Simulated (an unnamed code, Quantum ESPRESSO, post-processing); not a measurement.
# 1T-TiO2, 2 layers, AB stacking in a field-effect set-up, part 6 of 9

How rigid are the bands of 1T-TiO2, 2 layers, AB stacking under field-effect doping?

Quantum ESPRESSO 7.5; plane-wave DFT, PBE, GBRV ultrasoft pseudopotentials; geometry by the unnamed code with PAW datasets.

So far. Step 14 (Bands along a path: charge -0.0465 e against a gate): Along this path the valence top lies between K and Γ and the conduction bottom at Γ.

### 16. Ground state: charge -0.0929 e against a gate

g3.in reads:

```
&control
  prefix = 'g3'
  outdir = './out'
  pseudo_dir = './pseudo'
  calculation = 'scf'
  tprnfor = .true.
  tefield = .true.
  dipfield = .true.
  gate = .true.
/
&system
  ibrav = 0
  nat = 6
  ntyp = 2
  ecutwfc = 40
  ecutrho = 200
  occupations = 'smearing'
  smearing = 'fd'
  degauss = 0.004
  edir = 3
  emaxpos = 0.179911
  eopreg = 0.01
  eamp = 0.0
  zgate = 0.191911
  block = .true.
  block_1 = 0.125735
  block_2 = 0.258087
  block_height = 2.0
  tot_charge = -0.0929
  nbnd = 30
/
&electrons
  conv_thr = 1e-07
  mixing_beta = 0.4
  electron_maxstep = 120
  mixing_mode = 'local-TF'
  startingpot = 'file'
/
ATOMIC_SPECIES
  O   15.9990  o_pbe_v1.2.uspp.F.UPF
  Ti  47.8670  ti_pbe_v1.4.uspp.F.UPF
CELL_PARAMETERS angstrom
  2.97899948869649 -0.00000000000000 -0.00000000000000
  -1.48949974434824 2.57988923507201 0.00000000000000
  -0.00000000000000 0.00000000000000 30.22238424610000
ATOMIC_POSITIONS crystal
  O   0.666666666667 0.333333333333 0.393906882657
  Ti  0.000000000000 0.000000000000 0.425961922492
  O   0.333333333333 0.666666666667 0.457777996127
  O   -0.000000000000 0.000000000000 0.542222005052
  Ti  0.333333333333 0.666666666667 0.574038074779
  O   0.666666666667 0.333333333333 0.606093118894
K_POINTS automatic
  12 12 1 0 0 0
```

On the command line:

```sh
$ cp -r out/g2.save out/g3.save
$ OMP_NUM_THREADS=1 mpirun -n 4 pw.x -nk 4 -in g3.in > g3.out
```

The program printed:

```text
[banner, memory and clock lines left out]
Program PWSCF v.7.5 starts
[...]
Message from routine setup:
[...]
number of electrons       =        48.09
     number of Kohn-Sham states=           30
     kinetic-energy cutoff     =      40.0000  Ry
     charge density cutoff     =     200.0000  Ry
[...]
number of k points=    19  Fermi-Dirac smearing, width (Ry)=  0.0040
[...]
Dense  grid:    74813 G-vectors     FFT dimensions: (  27,  27, 270)
[...]
The initial density is read from file :
[...]
negative rho (up, down):  8.205E-03 0.000E+00
[...]
Starting wfcs are   36 randomized atomic wfcs
[...]
negative rho (up, down):  1.022E-02 0.000E+00
[...]
estimated scf accuracy    <       0.16092739 Ry
[...]
negative rho (up, down):  1.712E-02 0.000E+00
[...]
estimated scf accuracy    <       0.08931773 Ry
[...]
negative rho (up, down):  1.661E-02 0.000E+00
[...]
estimated scf accuracy    <       0.02031122 Ry
[...]
negative rho (up, down):  1.394E-02 0.000E+00
[...]
estimated scf accuracy    <       0.01290920 Ry
[...]
negative rho (up, down):  1.420E-02 0.000E+00
[...]
estimated scf accuracy    <       0.00727755 Ry
[...]
negative rho (up, down):  1.284E-02 0.000E+00
[...]
estimated scf accuracy    <       0.00631937 Ry
[...]
negative rho (up, down):  1.126E-02 0.000E+00
[...]
estimated scf accuracy    <       0.00398811 Ry
[...]
negative rho (up, down):  1.018E-02 0.000E+00
[...]
estimated scf accuracy    <       0.00206044 Ry
[...]
negative rho (up, down):  8.997E-03 0.000E+00
[...]
estimated scf accuracy    <       0.00123925 Ry
[...]
negative rho (up, down):  7.644E-03 0.000E+00
[...]
estimated scf accuracy    <       0.00042072 Ry
[...]
negative rho (up, down):  8.300E-03 0.000E+00
[...]
estimated scf accuracy    <       0.00462604 Ry
[...]
negative rho (up, down):  7.899E-03 0.000E+00
[...]
estimated scf accuracy    <       0.00043328 Ry
[...]
negative rho (up, down):  7.716E-03 0.000E+00
[...]
estimated scf accuracy    <       0.00031165 Ry
[...]
negative rho (up, down):  7.645E-03 0.000E+00
[...]
estimated scf accuracy    <       0.00024815 Ry
[...]
negative rho (up, down):  7.638E-03 0.000E+00
[...]
estimated scf accuracy    <       0.00017851 Ry
[...]
negative rho (up, down):  7.689E-03 0.000E+00
[...]
estimated scf accuracy    <       0.00010174 Ry
[...]
negative rho (up, down):  7.658E-03 0.000E+00
[...]
estimated scf accuracy    <       0.00004570 Ry
[...]
negative rho (up, down):  7.640E-03 0.000E+00
[...]
estimated scf accuracy    <       0.00000487 Ry
[...]
negative rho (up, down):  7.737E-03 0.000E+00
[...]
estimated scf accuracy    <       0.00000421 Ry
[...]
negative rho (up, down):  7.830E-03 0.000E+00
[...]
estimated scf accuracy    <       0.00000401 Ry
[...]
negative rho (up, down):  7.940E-03 0.000E+00
[...]
estimated scf accuracy    <       0.00000567 Ry
[...]
negative rho (up, down):  7.976E-03 0.000E+00
[...]
estimated scf accuracy    <       0.00000372 Ry
[...]
negative rho (up, down):  8.006E-03 0.000E+00
[...]
estimated scf accuracy    <       0.00000076 Ry
[...]
negative rho (up, down):  8.011E-03 0.000E+00
[...]
Total length         56.5409 bohr
[...]
estimated scf accuracy    <       0.00000038 Ry
[...]
negative rho (up, down):  8.011E-03 0.000E+00
[...]
Computed dipole along edir(3) :
[...]
Dipole               -0.9793 Ry au,         -2.4891 Debye
        Dipole field         -0.0079 Ry au,
        Potential amp.        0.8878 Ry
        Total length         56.5409 bohr
[...]
the Fermi energy is     0.0443 ev
!    total energy              =    -387.81131935 Ry
     estimated scf accuracy    <       0.00000003 Ry
     smearing contrib. (-TS)   =      -0.00098066 Ry
     internal energy E=F+TS    =    -387.81033868 Ry
[...]
one-electron contribution =   -5493.45764991 Ry
     hartree contribution      =    2754.63944802 Ry
     xc contribution           =     -65.31985294 Ry
     ewald contribution        =    2440.43988670 Ry
     electric field correction =       0.00768830 Ry
     gate field correction     =     -24.11985885 Ry
     convergence has been achieved in  25 iterations
     negative rho (up, down):  8.011E-03 0.000E+00
[...]
Total force =     0.040614     Total SCF correction =     0.000442
[...]
```

Numbers from this step:

| Quantity | Value |
| --- | --- |
| Fermi energy | 0.0443 eV |

### 17. Density by pp.x

g3.rho.in reads:

```
&inputpp
  prefix = 'g3'
  outdir = './out'
  filplot = 'g3.rho.dat'
  plot_num = 0
/
```

On the command line:

```sh
$ OMP_NUM_THREADS=1 mpirun -n 4 pp.x -in g3.rho.in > g3.rho.out
```

Numbers from this step:

* electrons by integration: 48.09 e

### 18. Potential by pp.x

g3.pot.in reads:

```
&inputpp
  prefix = 'g3'
  outdir = './out'
  filplot = 'g3.pot.dat'
  plot_num = 11
/
```

On the command line:

```sh
$ OMP_NUM_THREADS=1 mpirun -n 4 pp.x -in g3.pot.in > g3.pot.out
```

Each curve counts from the Fermi level of its own run.

The runs together. Potential energy against z:

| z (Å) | 2.0×10¹³ electrons per cm² (eV) | 6.1×10¹³ electrons per cm² (eV) | 1.21×10¹⁴ electrons per cm² (eV) |
| --- | --- | --- | --- |
| 0 | 5.75 | 5.73 | 5.73 |
| 1 | 5.75 | 5.73 | 5.73 |
| 2 | 5.75 | 5.73 | 5.73 |
| 3 | 5.75 | 5.73 | 5.73 |
| 4 | 23.8 | 23.7 | 23.7 |
| 5 | 33.0 | 32.9 | 32.9 |
| 6 | 30.9 | 26.9 | 21.2 |
| 7 | 31.3 | 28.0 | 23.4 |
| 8 | 4.43 | 1.92 | -1.66 |
| 9 | 4.79 | 3.01 | 0.519 |
| 10 | 5.13 | 4.06 | 2.63 |
| 11 | 4.45 | 4.01 | 3.47 |
| 12 | -11.3 | -11.5 | -11.6 |
| 13 | -19.9 | -20.0 | -20.1 |
| 14 | -7.54 | -7.61 | -7.65 |
| 15 | 5.06 | 5.00 | 4.97 |
| 16 | -1.66 | -1.69 | -1.70 |
| 17 | -16.1 | -16.1 | -16.1 |
| 18 | -12.2 | -12.2 | -12.2 |
| 19 | 3.39 | 3.36 | 3.36 |
| 20 | 5.69 | 5.67 | 5.67 |
| 21 | 5.75 | 5.73 | 5.73 |
| 22 | 5.75 | 5.73 | 5.73 |
| 23 | 5.75 | 5.73 | 5.73 |
| 24 | 5.75 | 5.73 | 5.73 |
| 25 | 5.75 | 5.73 | 5.73 |
| 26 | 5.75 | 5.73 | 5.73 |
| 27 | 5.75 | 5.73 | 5.73 |
| 28 | 5.75 | 5.73 | 5.73 |
| 29 | 5.75 | 5.73 | 5.73 |
| 30 | 5.75 | 5.73 | 5.73 |

### 19. Band structure: charge -0.0929 e against a gate

g3.bands.in reads:

```
&control
  prefix = 'g3.bands'
  outdir = './out'
  pseudo_dir = './pseudo'
  calculation = 'bands'
  tefield = .true.
  dipfield = .true.
  gate = .true.
/
&system
  ibrav = 0
  nat = 6
  ntyp = 2
  ecutwfc = 40
  ecutrho = 200
  occupations = 'smearing'
  smearing = 'fd'
  degauss = 0.004
  edir = 3
  emaxpos = 0.179911
  eopreg = 0.01
  eamp = 0.0
  zgate = 0.191911
  block = .true.
  block_1 = 0.125735
  block_2 = 0.258087
  block_height = 2.0
  tot_charge = -0.0929
  nbnd = 30
/
&electrons
  conv_thr = 1e-07
  mixing_beta = 0.4
  electron_maxstep = 120
  mixing_mode = 'local-TF'
/
ATOMIC_SPECIES
  O   15.9990  o_pbe_v1.2.uspp.F.UPF
  Ti  47.8670  ti_pbe_v1.4.uspp.F.UPF
CELL_PARAMETERS angstrom
  2.97899948869649 -0.00000000000000 -0.00000000000000
  -1.48949974434824 2.57988923507201 0.00000000000000
  -0.00000000000000 0.00000000000000 30.22238424610000
ATOMIC_POSITIONS crystal
  O   0.666666666667 0.333333333333 0.393906882657
  Ti  0.000000000000 0.000000000000 0.425961922492
  O   0.333333333333 0.666666666667 0.457777996127
  O   -0.000000000000 0.000000000000 0.542222005052
  Ti  0.333333333333 0.666666666667 0.574038074779
  O   0.666666666667 0.333333333333 0.606093118894
K_POINTS crystal_b
4
  0.0000000000 0.0000000000 0.0000000000 14
  0.5000000000 0.0000000000 0.0000000000 14
  0.3333333333 0.3333333333 0.0000000000 14
  0.0000000000 0.0000000000 0.0000000000 1
```

On the command line:

```sh
$ cp -r out/g3.save out/g3.bands.save
$ cp out/g3.xml out/g3.bands.xml
$ OMP_NUM_THREADS=1 mpirun -n 4 pw.x -nk 4 -in g3.bands.in > g3.bands.out
```

The program printed:

```text
[banner, memory and clock lines left out]
Program PWSCF v.7.5 starts
[citation notice left out]

[...]
Message from routine setup:
[...]
bravais-lattice index     =            0
     lattice parameter (alat)  =       5.6295  a.u.
     unit-cell volume          =    1567.4612 (a.u.)^3
     number of atoms/cell      =            6
     number of atomic types    =            2
     number of electrons       =        48.09
     number of Kohn-Sham states=           30
     kinetic-energy cutoff     =      40.0000  Ry
     charge density cutoff     =     200.0000  Ry
     Exchange-correlation=  SLA  PW   PBX  PBC
                           (   1   4   3   4   0   0   0)

[...]
PseudoPot. # 1 for O  read from file:
     ./pseudo/o_pbe_v1.2.uspp.F.UPF
     Pseudo is Ultrasoft + core correction, Zval =  6.0
     Generated by new atomic code, or converted to UPF format
     Using radial grid of  737 points,  5 beta functions with:
                l(1) =   0
                l(2) =   0
                l(3) =   1
                l(4) =   1
                l(5) =   2
     Q(r) pseudized with  8 coefficients,  rinner =    0.900   0.900   0.900
                                                       0.900   0.900

     PseudoPot. # 2 for Ti read from file:
     ./pseudo/ti_pbe_v1.4.uspp.F.UPF
     Pseudo is Ultrasoft + core correction, Zval = 12.0
     Generated by new atomic code, or converted to UPF format
     Using radial grid of  851 points,  6 beta functions with:
                l(1) =   0
                l(2) =   0
                l(3) =   1
                l(4) =   1
                l(5) =   2
                l(6) =   2
     Q(r) pseudized with  6 coefficients,  rinner =    1.000   1.000   1.000
                                                       1.000   1.000

     atomic species   valence    mass     pseudopotential
     O                 6.00    15.99900     O ( 1.00)
     Ti               12.00    47.86700     Ti( 1.00)

      6 Sym. Ops. (no inversion) found ( 6 have fractional translation)

                                    s                        frac. trans.

      isym =  1     identity

 cryst.   s( 1) = (     1          0          0      )
                  (     0          1          0      )
                  (     0          0          1      )

 cart.    s( 1) = (  1.0000000  0.0000000  0.0000000 )
                  (  0.0000000  1.0000000  0.0000000 )
                  (  0.0000000  0.0000000  1.0000000 )

      isym =  2     120 deg rotation - cryst. axis [0,0,1]

 cryst.   s( 2) = (     0          1          0      )
                  (    -1         -1          0      )
                  (     0          0          1      )

 cart.    s( 2) = ( -0.5000000 -0.8660254  0.0000000 )
                  (  0.8660254 -0.5000000  0.0000000 )
                  (  0.0000000  0.0000000  1.0000000 )

      isym =  3     120 deg rotation - cryst. axis [0,0,-1]

 cryst.   s( 3) = (    -1         -1          0      )
                  (     1          0          0      )
                  (     0          0          1      )

 cart.    s( 3) = ( -0.5000000  0.8660254  0.0000000 )
                  ( -0.8660254 -0.5000000  0.0000000 )
                  (  0.0000000  0.0000000  1.0000000 )

      isym =  4     inv. 180 deg rotation - cart. axis [1,0,0]

 cryst.   s( 4) = (    -1          0          0      )
                  (     1          1          0      )
                  (     0          0          1      )

 cart.    s( 4) = ( -1.0000000  0.0000000  0.0000000 )
                  (  0.0000000  1.0000000  0.0000000 )
                  (  0.0000000  0.0000000  1.0000000 )

      isym =  5     inv. 180 deg rotation - cryst. axis [0,1,0]

 cryst.   s( 5) = (     1          1          0      )
                  (     0         -1          0      )
                  (     0          0          1      )

 cart.    s( 5) = (  0.5000000  0.8660254  0.0000000 )
                  (  0.8660254 -0.5000000  0.0000000 )
                  (  0.0000000  0.0000000  1.0000000 )

      isym =  6     inv. 180 deg rotation - cryst. axis [1,1,0]

 cryst.   s( 6) = (     0         -1          0      )
                  (    -1          0          0      )
                  (     0          0          1      )

 cart.    s( 6) = (  0.5000000 -0.8660254  0.0000000 )
                  ( -0.8660254 -0.5000000  0.0000000 )
                  (  0.0000000  0.0000000  1.0000000 )

[...]
number of k points=    43  Fermi-Dirac smearing, width (Ry)=  0.0040
[...]
Dense  grid:    74813 G-vectors     FFT dimensions: (  27,  27, 270)

     Smooth grid:    53593 G-vectors     FFT dimensions: (  24,  24, 240)

     Adding charged plate to compensate the charge of the system - add_gatefield
     see PRB 89, 245406 (2014), works only for 2D systems perpendicular to z
                                i.e. 3rd lattice vector is (0,0,c)

        prefactor of the potential in [Ha a.u.]:    -0.021268
               position of the gate within cell:     0.19191
         ion-gate + gate-gate contribution to the total energy:   -24.119859
                         gate-gate contribution:     0.018807

        Adding potential to prevent charge spilling into region of the gate
        Potential is linearly increased and decreased within the first/last eopreg of block_size
        block_size =  0.13235 in units of unit cell length
        block_height =  2.00000 in Ry

     Check: negative core charge=   -0.000002

     The potential is recalculated from file :
     ./out/g3.bands.save/charge-density

     negative rho (up, down):  8.011E-03 0.000E+00

     Adding external electric field

     Computed dipole along edir(3) :
        Elec. dipole         -4.0770 Ry au,        -10.3628 Debye
        Ion. dipole          -4.0849 Ry au,        -10.3827 Debye
        Dipole               -0.9793 Ry au,         -2.4891 Debye
        Dipole field         -0.0079 Ry au,

        Potential amp.        0.8878 Ry
        Total length         56.5409 bohr

     Starting wfcs are   36 randomized atomic wfcs

     Band Structure Calculation
     Davidson diagonalization with overlap

     Computing kpt #:     1  of    11 on this pool

     Computing kpt #:     2  of    11 on this pool

     Computing kpt #:     3  of    11 on this pool

     Computing kpt #:     4  of    11 on this pool

     Computing kpt #:     5  of    11 on this pool

     Computing kpt #:     6  of    11 on this pool

     Computing kpt #:     7  of    11 on this pool

     Computing kpt #:     8  of    11 on this pool

     Computing kpt #:     9  of    11 on this pool

     Computing kpt #:    10  of    11 on this pool

     Computing kpt #:    11  of    11 on this pool

     ethr =  2.08E-10,  avg # of iterations = 40.4

     End of band structure calculation

          k = 0.0000 0.0000 0.0000 (  6715 PWs)   bands (ev):

   -58.9911 -58.8458 -35.2770 -35.1242 -34.9918 -34.9918 -34.8358 -34.8358
   -20.3132 -19.9799 -18.5281 -18.1752  -6.7985  -6.4839  -6.4839  -6.2050
    -6.2050  -6.1432  -3.8483  -3.0805  -3.0805  -2.9574  -2.7529  -2.7529
    -0.0148  -0.0148   0.1776   0.1776   1.2744   1.6860

          k = 0.0357 0.0206 0.0000 (  6729 PWs)   bands (ev):

   -58.9902 -58.8448 -35.2754 -35.1226 -34.9998 -34.9933 -34.8438 -34.8373
   -20.2958 -19.9626 -18.5365 -18.1843  -6.7812  -6.5024  -6.4705  -6.2150
    -6.1915  -6.1174  -3.8113  -3.1540  -3.1104  -2.9394  -2.8144  -2.7835
     0.0042   0.0176   0.1989   0.2109   1.2988   1.6853

[...]
```

Read from the output:

| Item | Value |
| --- | --- |
| valence top, on the run's zero | -2.543 eV |
| conduction bottom, on the run's zero | -0.01483 eV |
| gap by band count | 2.528 eV |

Band numbers count within the set of bands kept for display. The electronic bands at the labelled points (eV, zero at the Fermi level; # counts the bands kept):

```csv
point,#9,#10,#11,#12,#13,#14,#15,#16
Γ,-3.12,-3.00,-2.80,-2.80,-0.06,-0.06,0.13,0.13
halfway,-3.93,-3.61,-3.05,-2.63,0.27,0.53,0.80,0.99
M,-4.14,-3.81,-3.65,-3.25,0.10,0.41,1.01,1.07
halfway,-4.35,-4.05,-3.78,-3.32,0.21,0.47,1.07,1.13
K,-4.29,-4.05,-3.84,-3.63,0.15,0.35,1.19,1.23
halfway,-4.40,-4.12,-3.00,-2.63,0.61,0.72,0.84,0.97
Γ,-3.12,-3.00,-2.80,-2.80,-0.06,-0.06,0.13,0.13
```

An edge by band count lies at the Fermi level or within reach of the smearing, so that band is partly filled.

Along this path the valence top lies between K and Γ and the conduction bottom at Γ.

### 20. Induced charge

The planar mean oscillates, so the rows of the table below give means over windows of 1 Å about each position, cut where the curve ends. Its maxima inside the range that stand out by 2 % of the span (Å: e/Å³): 11.2: 0.00783, 12.1: 0.00400, 13.3: 0.00147, 15.8: 4.9e-4. Its minima: 11.8: 0.00307, 12.9: -0.00128, 14.3: -8.0e-4.

The planar mean by z; means over each step:

z (Å), planar mean (e/Å³) and a bar from the least value:
```
        7    0.00000 #
        8    0.00003 #
        9    0.00022 ##
       10    0.00147 ########
       11    0.00614 ##############################
       12    0.00347 #################
       13    0.00058 ####
       14   -0.00014 
       15   -0.00020 
       16    0.00036 ###
       17    0.00011 #
       18    0.00005 #
       19   -0.00001 #
       20    0.00000 #
       21    0.00000 #
```

Running integral, electrons below z against z:

```csv
z (Å),"running integral, electrons below z (e/Å²)"
7,0
8,6.2e-6
9,9.6e-5
10,7.3e-4
11,0.00459
12,0.0100
13,0.0114
14,0.0121
15,0.0115
16,0.0118
17,0.0120
18,0.0121
19,0.0121
20,0.0121
21,0.0121
22,0.0121
23,0.0121
24,0.0121
25,0.0121
26,0.0121
27,0.0121
28,0.0121
29,0.0121
30,0.0121
```

(Part 6 of 9 ends here.)

[Logs are printed without paths, hosts, clocks, repeated set-up lines and the standing remarks that a program may print on its own settings, such as how far it seeks lower states.]

[Hosts, paths, dates, database ids (printed as entryN), source tags and the programs' standing remarks are cut or masked in the printed files.]

[Maps of the electrostatic potential energy from the unnamed code leave out the sawtooth potential of an applied field or a dipole correction, so their vacuum need not be flat; planar profiles and work functions include it.]
